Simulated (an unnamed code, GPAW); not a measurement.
# Ballistic transport through a Pd chain with one Cu atom in line, from relaxation to T(E)

How well does a Pd chain with one Cu atom in line conduct once its atoms have relaxed, and how much do cheaper levels lose?

Program: GPAW 26.7.0 and the unnamed code. Level of theory: unnamed-code plane waves; relaxation of the junction with the lead ends held, in the first sound run; inputs show where later runs differ. Results are calculated unless marked as measured.

Report form: the programs' logs are mostly left out.

### 1. The structure

The cell holds 17 atoms: 16 Pd and 1 Cu. Its edges and angles: a = 9.000 Å, b = 9.000 Å, c = 42.246 Å, α = 90.0°, β = 90.0°, γ = 90.0°. Regions: left lead, 8 atoms (8 Pd); channel, 1 atom (1 Cu); right lead, 8 atoms (8 Pd). Vacuum lies along a and b. The structure is stacked along c, and the current runs across the ab planes.

### 2. Relaxation

Transmission follows bond lengths closely, so the atoms between the held lead ends are relaxed first, from a slightly shaken start that lets symmetry break.

input.yaml reads:

```yaml
crystal:
  lattice:
    - [9.0, 0.0, 0.0]
    - [0.0, 9.0, 0.0]
    - [0.0, 0.0, 42.246]
  atoms:
    - { symbol: Pd, position: [0.5, 0.5, 0.0295886001] }
    - { symbol: Pd, position: [0.5, 0.5, 0.0887658003] }
    - { symbol: Pd, position: [0.5, 0.5, 0.1479430005] }
    - { symbol: Pd, position: [0.5, 0.5, 0.2071202007] }
    - { symbol: Pd, position: [0.5, 0.5, 0.2662974009] }
    - { symbol: Pd, position: [0.5, 0.5, 0.3254746011] }
    - { symbol: Pd, position: [0.5036708748, 0.5011281043, 0.3842683533] }
    - { symbol: Pd, position: [0.4957991938, 0.4936845958, 0.4438422371] }
    - { symbol: Cu, position: [0.4972981097, 0.4970928135, 0.4998423736] }
    - { symbol: Pd, position: [0.4998271799, 0.4924107239, 0.5568279695] }
    - { symbol: Pd, position: [0.493243848, 0.506198747, 0.6157675767] }
    - { symbol: Pd, position: [0.5, 0.5, 0.6745253989] }
    - { symbol: Pd, position: [0.5, 0.5, 0.7337025991] }
    - { symbol: Pd, position: [0.5, 0.5, 0.7928797993] }
    - { symbol: Pd, position: [0.5, 0.5, 0.8520569995] }
    - { symbol: Pd, position: [0.5, 0.5, 0.9112341997] }
    - { symbol: Pd, position: [0.5, 0.5, 0.9704113999] }
kpoints:
  mp_grid: { grid: [1, 1, 2] }
hamiltonian:
  xc: pbe
scf:
  occupations: { method: fermi_dirac, width: 0.1 }
relax:
  f_tol: 0.03
  max_steps: 80
  constraints: [{ sites: [0, 1, 2, 3, 4, 5, 11, 12, 13, 14, 15, 16] }]
```

On the command line:

```sh
$ dft run input.yaml --threads 4 --pin off --max-ram 8192MiB --backend cpu --events-out ev --progress --plain --runs-dir out
```

Wall time 86 s (4 threads of Intel Xeon 6975P-C (Granite Rapids), shared host); peak memory 5.3 GiB.

Relaxation path:

```
step  energy less that of the first step (eV)  largest force component (eV/Å)
   1                                   0.0000                          0.2246
   2                                  -0.0055                          0.1016
   3                                  -0.0375                          0.1212
   4                                  -0.0905                          0.1098
   5                                  -0.0970                          0.0084
   6                                  -0.0970                          0.0085
   7                                  -0.0975                          0.0099
   8                                  -0.0977                          0.0092
```

The atoms that moved most (Å):

```
atom      dx      dy      dz  length
 Pd8  -0.034  -0.428   0.030   0.430
Pd10  -0.011  -0.419  -0.057   0.423
 Cu9   0.040   0.247   0.006   0.250
 Pd7  -0.006   0.175   0.045   0.181
Pd11   0.061   0.134  -0.046   0.154
```

Final coordinates:

```cif
data_structure
_symmetry_space_group_name_H-M 'P 1'
_symmetry_Int_Tables_number 1
_cell_length_a 9.0000
_cell_length_b 9.0000
_cell_length_c 42.2460
_cell_angle_alpha 90.000
_cell_angle_beta 90.000
_cell_angle_gamma 90.000
_cell_volume 3421.93
loop_
_atom_site_label
_atom_site_type_symbol
_atom_site_fract_x
_atom_site_fract_y
_atom_site_fract_z
_atom_site_occupancy
Pd1 Pd 0.50000 0.50000 0.02959 1
Pd2 Pd 0.50000 0.50000 0.08877 1
Pd3 Pd 0.50000 0.50000 0.14794 1
Pd4 Pd 0.50000 0.50000 0.20712 1
Pd5 Pd 0.50000 0.50000 0.26630 1
Pd6 Pd 0.50000 0.50000 0.32547 1
Pd7 Pd 0.50305 0.52057 0.38533 1
Pd8 Pd 0.49199 0.44618 0.44455 1
Cu9 Cu 0.50178 0.52454 0.49998 1
Pd10 Pd 0.49859 0.44590 0.55549 1
Pd11 Pd 0.49999 0.52110 0.61467 1
Pd12 Pd 0.50000 0.50000 0.67453 1
Pd13 Pd 0.50000 0.50000 0.73370 1
Pd14 Pd 0.50000 0.50000 0.79288 1
Pd15 Pd 0.50000 0.50000 0.85206 1
Pd16 Pd 0.50000 0.50000 0.91123 1
Pd17 Pd 0.50000 0.50000 0.97041 1
```

This step gave:

| Property | Result |
| --- | --- |
| free energy | -118149.2922 eV |
| smearing term TS | 1.720 eV |
| symmetry operations | 1 |

The relaxation lowered the energy of the cell by 0.0977 eV.

### 3. Plane waves, PBE

Plane waves give the reference curve, free of the bias of atom-centred orbitals.

This step: unnamed-code plane waves; Landauer transmission by layers, zero bias (unnamed code).

input.yaml reads:

```yaml
crystal:
  lattice:
    - [9.0, 0.0, 0.0]
    - [0.0, 9.0, 0.0]
    - [0.0, 0.0, 42.246]
  atoms:
    - { symbol: Pd, position: [0.5, 0.5, 0.0295886001] }
    - { symbol: Pd, position: [0.5, 0.5, 0.0887658003] }
    - { symbol: Pd, position: [0.5, 0.5, 0.1479430005] }
    - { symbol: Pd, position: [0.5, 0.5, 0.2071202007] }
    - { symbol: Pd, position: [0.5, 0.5, 0.2662974009] }
    - { symbol: Pd, position: [0.5, 0.5, 0.3254746011] }
    - { symbol: Pd, position: [0.5030464327, 0.5205651241, 0.3853250686] }
    - { symbol: Pd, position: [0.4919871204, 0.446179036, 0.4445535776] }
    - { symbol: Cu, position: [0.501776843, 0.5245417738, 0.4999845802] }
    - { symbol: Pd, position: [0.4985858333, 0.4459045042, 0.5554895637] }
    - { symbol: Pd, position: [0.499994883, 0.5211030864, 0.6146740136] }
    - { symbol: Pd, position: [0.5, 0.5, 0.6745253989] }
    - { symbol: Pd, position: [0.5, 0.5, 0.7337025991] }
    - { symbol: Pd, position: [0.5, 0.5, 0.7928797993] }
    - { symbol: Pd, position: [0.5, 0.5, 0.8520569995] }
    - { symbol: Pd, position: [0.5, 0.5, 0.9112341997] }
    - { symbol: Pd, position: [0.5, 0.5, 0.9704113999] }
kpoints:
  mp_grid: { grid: [1, 1, 2] }
hamiltonian:
  xc: pbe
scf:
  occupations: { method: fermi_dirac, width: 0.1 }
output:
  transmission:
    leads: [[0, 1]]
    e_range: [-2, 2]
    de: 0.025
    kmesh: [1, 1]
    reduced_basis: true
  write_potential: true
  write_density: true
  volumetric_format: npy
  elf: true
```

Run time: 73 s. Hardware: 4 threads; peak memory 5.5 GiB.

Numbers from this step:

```
free energy                                             : -118149.2924 eV
lead level                                              : 0 eV from the Fermi level
transmission at the Fermi level (one spin)              : 1.594
open channels of the lead at the Fermi level (one spin) : 4
step of the potential along the lead                    : 0.1 meV
offset of the lead                                      : 0 Å
filling of the lead less its bulk value, in size        : 10.6 meV
conductance                                             : 1.577 G₀
```

One spin. Transmission, zone mean against energy, zero at the Fermi level:

| energy (eV) | transmission, zone mean |
| --- | --- |
| -2.000 | 1.12 |
| -1.900 | 1.45 |
| -1.800 | 1.87 |
| -1.700 | 2.07 |
| -1.600 | 2.24 |
| -1.500 | 2.52 |
| -1.400 | 2.82 |
| -1.300 | 2.96 |
| -1.200 | 2.99 |
| -1.100 | 2.94 |
| -1.000 | 2.30 |
| -0.900 | 2.85 |
| -0.875 | 2.88 |
| -0.800 | 2.71 |
| -0.700 | 2.22 |
| -0.625 | 2.66 |
| -0.600 | 2.47 |
| -0.500 | 1.50 |
| -0.400 | 2.11 |
| -0.375 | 2.15 |
| -0.300 | 2.08 |
| -0.200 | 2.01 |
| -0.100 | 1.90 |
| 0.000 | 1.59 |
| 0.100 | 1.13 |
| 0.200 | 0.929 |
| 0.300 | 0.931 |
| 0.400 | 0.942 |
| 0.500 | 0.953 |
| 0.600 | 0.962 |
| 0.700 | 0.971 |
| 0.800 | 0.977 |
| 0.900 | 0.983 |
| 1.000 | 0.988 |
| 1.100 | 0.991 |
| 1.200 | 0.994 |
| 1.300 | 0.996 |
| 1.400 | 0.998 |
| 1.500 | 0.999 |
| 1.600 | 0.999 |
| 1.700 | 1.000 |
| 1.800 | 1.000 |
| 1.900 | 1.000 |
| 2.000 | 1.000 |

One spin. Open channels, zone mean against energy, zero at the Fermi level:

| energy (eV) | open channels, zone mean |
| --- | --- |
| -2.000 | 3 |
| -1.800 | 3 |
| -1.600 | 3 |
| -1.400 | 3 |
| -1.200 | 3 |
| -1.000 | 5 |
| -0.800 | 5 |
| -0.600 | 5 |
| -0.400 | 4 |
| -0.200 | 4 |
| 0.000 | 4 |
| 0.200 | 1 |
| 0.400 | 1 |
| 0.600 | 1 |
| 0.800 | 1 |
| 1.000 | 1 |
| 1.200 | 1 |
| 1.400 | 1 |
| 1.600 | 1 |
| 1.800 | 1 |
| 2.000 | 1 |

Crystal 0, spin -, k parallel (0, 0); distinct values, listed up to 1.5 1/Å. Table of Im kz of the slowest decaying states by energy, zero at the Fermi level:

| energy (eV) | decay 1 (Å⁻¹) | decay 2 (Å⁻¹) | decay 3 (Å⁻¹) | decay 4 (Å⁻¹) |
| --- | --- | --- | --- | --- |
| -2.0000 | 0.728 | 0.817 | 0.818 | 1.35 |
| -1.7500 | 0.665 | 0.700 | 0.701 | 1.33 |
| -1.5000 | 0.538 | 0.539 | 0.595 | 1.30 |
| -1.2500 | 0.232 | 0.234 | 0.514 | 1.28 |
| -1.0000 | 0.418 | 1.25 | 1.26 | 1.37 |
| -0.7500 | 0.290 | 1.23 | 1.23 | 1.34 |
| -0.5000 | 0.274 | 0.274 | 1.20 | 1.21 |
| -0.2500 | 0.523 | 1.18 | 1.18 | 1.18 |
| 0.0000 | 0.658 | 1.15 | 1.15 | 1.26 |
| 0.2500 | 0.118 | 0.118 | 0.142 | 0.753 |
| 0.5000 | 0.205 | 0.205 | 0.266 | 0.826 |
| 0.7500 | 0.255 | 0.255 | 0.347 | 0.884 |
| 1.0000 | 0.289 | 0.289 | 0.411 | 0.933 |
| 1.2500 | 0.311 | 0.311 | 0.464 | 0.974 |
| 1.5000 | 0.324 | 0.324 | 0.509 | 0.958 |
| 1.7500 | 0.330 | 0.330 | 0.547 | 0.922 |
| 2.0000 | 0.327 | 0.327 | 0.581 | 0.884 |

Crystal 0, spin -, k parallel (0, 0). Table of Re kz of states that move upwards by energy, zero at the Fermi level:

```
energy (eV)  channel 1 (Å⁻¹)  channel 2 (Å⁻¹)  channel 3 (Å⁻¹)  channel 4 (Å⁻¹)  channel 5 (Å⁻¹)
     -2.000           -0.780           -0.780            0.603                -                -
     -1.800           -0.710           -0.710            0.637                -                -
     -1.600           -0.646           -0.646            0.672                -                -
     -1.400           -0.585           -0.585            0.707                -                -
     -1.200           -0.527           -0.527            0.744                -                -
     -1.000           -0.470           -0.470            0.492            0.493            0.783
     -0.800           -0.413           -0.413            0.756            0.756            0.826
     -0.600           -0.355           -0.354            0.873             1.12             1.12
     -0.400           -0.293           -0.293            0.205            0.927                -
     -0.200           -0.226           -0.225            0.335            0.993                -
      0.000           -0.140           -0.140            0.425             1.08                -
      0.200            0.497                -                -                -                -
      0.400            0.557                -                -                -                -
      0.600            0.609                -                -                -                -
      0.800            0.655                -                -                -                -
      1.000            0.695                -                -                -                -
      1.200            0.732                -                -                -                -
      1.400            0.765                -                -                -                -
      1.600            0.796                -                -                -                -
      1.800            0.825                -                -                -                -
      2.000            0.853                -                -                -                -
```

The electrostatic potential energy of an electron (with the applied field's), less the Fermi level, planar mean oscillates, so the rows of the table below give means over windows of 2.49 Å about each position, cut where the curve ends. Its first 14 maxima inside the range that stand out by 2 % of the span (Å: eV): 2.5: 5.04, 5.0: 5.04, 7.5: 5.04, 10.0: 5.03, 12.5: 5.03, 15.0: 5.01, 17.5: 4.91, 19.9: 4.92, 22.3: 4.92, 24.8: 4.91, 27.3: 5.01, 29.8: 5.03, 32.3: 5.03, 34.8: 5.04. Its first 14 minima: 1.3: 3.42, 3.8: 3.42, 6.3: 3.42, 8.8: 3.41, 11.3: 3.40, 13.8: 3.39, 16.3: 3.33, 18.8: 3.31, 21.1: 3.68, 23.5: 3.31, 26.0: 3.33, 28.5: 3.39, 31.0: 3.40, 33.4: 3.41.

The electrostatic potential energy of an electron (with the applied field's), less the Fermi level, planar mean by z; means over each step:

z (Å), electrostatic potential energy of an electron (with the applied field's), less the Fermi level, planar mean (eV) and a bar from the least value:
```
     1.25       4.29 ################
     3.74       4.29 ################
     6.23       4.29 ################
     8.71       4.28 ###############
    11.21       4.28 ##############
    13.70       4.27 #############
    16.19       4.21 #####
    18.68       4.18 
    21.17       4.38 ##############################
    23.66       4.18 
    26.15       4.22 #####
    28.64       4.27 #############
    31.13       4.28 ##############
    33.62       4.28 ###############
    36.10       4.29 ################
    38.59       4.29 ################
    41.09       4.21 ####
```

The valence density, planar mean oscillates, so the rows of the table below give means over windows of 2.49 Å about each position, cut where the curve ends. Its first 14 maxima inside the range that stand out by 2 % of the span (Å: e/Å³): 1.3: 0.209, 3.8: 0.209, 6.3: 0.210, 8.8: 0.210, 11.3: 0.210, 13.8: 0.211, 16.3: 0.211, 18.8: 0.211, 21.1: 0.331, 23.5: 0.211, 26.0: 0.211, 28.5: 0.211, 31.0: 0.210, 33.4: 0.210. Its first 14 minima: 2.5: 0.0148, 5.0: 0.0148, 7.5: 0.0149, 10.0: 0.0149, 12.5: 0.0149, 15.0: 0.0144, 17.5: 0.0144, 20.1: 0.0147, 22.1: 0.0146, 24.8: 0.0144, 27.3: 0.0144, 29.8: 0.0149, 32.3: 0.0149, 34.8: 0.0149.

The valence density, planar mean by z; means over each step:

z (Å), valence density, planar mean (e/Å³) and a bar from the least value:
```
     1.25      0.089 
     3.74      0.089 
     6.23      0.089 #
     8.71      0.089 
    11.21      0.089 
    13.70      0.089 
    16.19      0.089 
    18.68      0.089 #
    21.17      0.096 ###########################
    23.66      0.089 #
    26.15      0.089 
    28.64      0.089 
    31.13      0.089 
    33.62      0.089 
    36.10      0.089 
    38.59      0.089 
    41.09      0.097 ##############################
```

ELF in the cb plane at fractional x = 0.492, with atoms of Pd and Cu within 0.2 Å of it. It is the smooth field of the valence electrons, not physical close to the nuclei.

Ten even steps from '0' (0.00) to '9' (0.76), each cell a mean:
```
00000000000000000000000000000000000000000000
00000000000000000000000000000000000000000000
00000000000000000000000000000000000000000000
00000000000000000000000000000000000000000000
00000000000000000000000011110000000000000000
00000000000010000000001112111000000000010000
11111111111111100000011222221110000011111111
11111111111222111111112222222211111111221111
22222222222343211111222222222221111112443222
32234553223666422222232123322322222225665322
63246665325656522344432248722334432236556423
63256456335645532466643249832356664246446424
63246566324666523664653224322365464236666324
52235664223455322564653222222365464224554223
22223432222222212466642232222256663122222222
21112221111111111245421123321134532111111111
11111111111111001122211112211112221001111111
10001110000000000111110001100011110000000000
00000000000000000000000000000000000000000000
00000000000000000000000000000000000000000000
00000000000000000000000000000000000000000000
00000000000000000000000000000000000000000000
00000000000000000000000000000000000000000000
00000000000000000000000000000000000000000000
```
Columns run along c (16.0 Å, from fractional 0.28 to 0.66 of the cell), rows up along b (9.0 Å). Atoms in or near the plane, at fractional coordinates: Pd at (0.33, 0.50), Pd at (0.39, 0.52), Pd at (0.44, 0.45), Cu at (0.50, 0.52), Pd at (0.56, 0.45), Pd at (0.61, 0.52).

Valence density in the cb plane at fractional x = 0.492, with atoms of Pd and Cu within 0.2 Å of it. It is the smooth field of the valence electrons, not physical close to the nuclei.

Ten steps, logarithmic in the rise over the least value, from '0' (0 e/Å³) to '9' (39 e/Å³), each cell a mean:
```
00000000000000000000000000000000000000000000
00000000000000000000000000000000000000000000
00000000000000000000000000000000000000000000
00000000000000000000000000000000000000000000
00000000000000000000000000000000000000000000
00000000000000000000000000000000000000000000
00000000000000000000000000000000000000000000
00000000000000000000000000000000000000000000
00000100000121000000000001100000000001111000
21012331112454210000000135420000000013553101
42125664113676411122211269841112211125775212
52146775214677421356521269951135642126776313
52136764213565312477641146631257763124664212
31124542101233111477641112211257763112332101
10001211000010001356521000000135642000110000
00000000000000000122210000000012210000000000
00000000000000000000000000000000000000000000
00000000000000000000000000000000000000000000
00000000000000000000000000000000000000000000
00000000000000000000000000000000000000000000
00000000000000000000000000000000000000000000
00000000000000000000000000000000000000000000
00000000000000000000000000000000000000000000
00000000000000000000000000000000000000000000
```
Columns run along c (16.0 Å, from fractional 0.28 to 0.66 of the cell), rows up along b (9.0 Å). Atoms in or near the plane, at fractional coordinates: Pd at (0.33, 0.50), Pd at (0.39, 0.52), Pd at (0.44, 0.45), Cu at (0.50, 0.52), Pd at (0.56, 0.45), Pd at (0.61, 0.52).

Electrostatic potential energy in the cb plane at fractional x = 0.492, with atoms of Pd and Cu within 0.2 Å of it. With pseudopotentials it is smooth inside the atoms' cores, unlike the true potential.

Ten even steps from '0' (-54 eV) to '9' (2 eV), each cell a mean:
```
99999999999999999999999999999999999999999999
99999999999999999999999999999999999999999999
99999999999999999999999999999999999999999999
99999999999999999999999999999999999999999999
99999999999999999999999999999999999999999999
99999999999999999999999999999999999999999999
99999999999999999999999999999999999999999999
99999999999999999999999999999999999999999999
99999999999878999999999988899999999998778999
79986568997423689999999852369999999985225898
47862014885000489876789610038987789972002687
16840002784000378621368610037852147861001686
27851003786201587300048741258720015873113786
68974236898656898300048987789720005887557998
89998789999999998621269999999851137999999999
99999999999999999876789999999987679999999999
99999999999999999999999999999999999999999999
99999999999999999999999999999999999999999999
99999999999999999999999999999999999999999999
99999999999999999999999999999999999999999999
99999999999999999999999999999999999999999999
99999999999999999999999999999999999999999999
99999999999999999999999999999999999999999999
99999999999999999999999999999999999999999999
```
Columns run along c (16.0 Å, from fractional 0.28 to 0.66 of the cell; values clipped at the 3rd and 97th percentile), rows up along b (9.0 Å). Atoms in or near the plane, at fractional coordinates: Pd at (0.33, 0.50), Pd at (0.39, 0.52), Pd at (0.44, 0.45), Cu at (0.50, 0.52), Pd at (0.56, 0.45), Pd at (0.61, 0.52).

T at the Fermi level is 1.59 of 4 open channels a spin.

(Part 1 of 3 ends here.)

[Logs are printed without paths, hosts, clocks, repeated set-up lines and the standing remarks that a program may print on its own settings, such as how far it seeks lower states.]

[Hosts, paths, dates, database ids (printed as entryN), source tags and the programs' standing remarks are cut or masked in the printed files.]
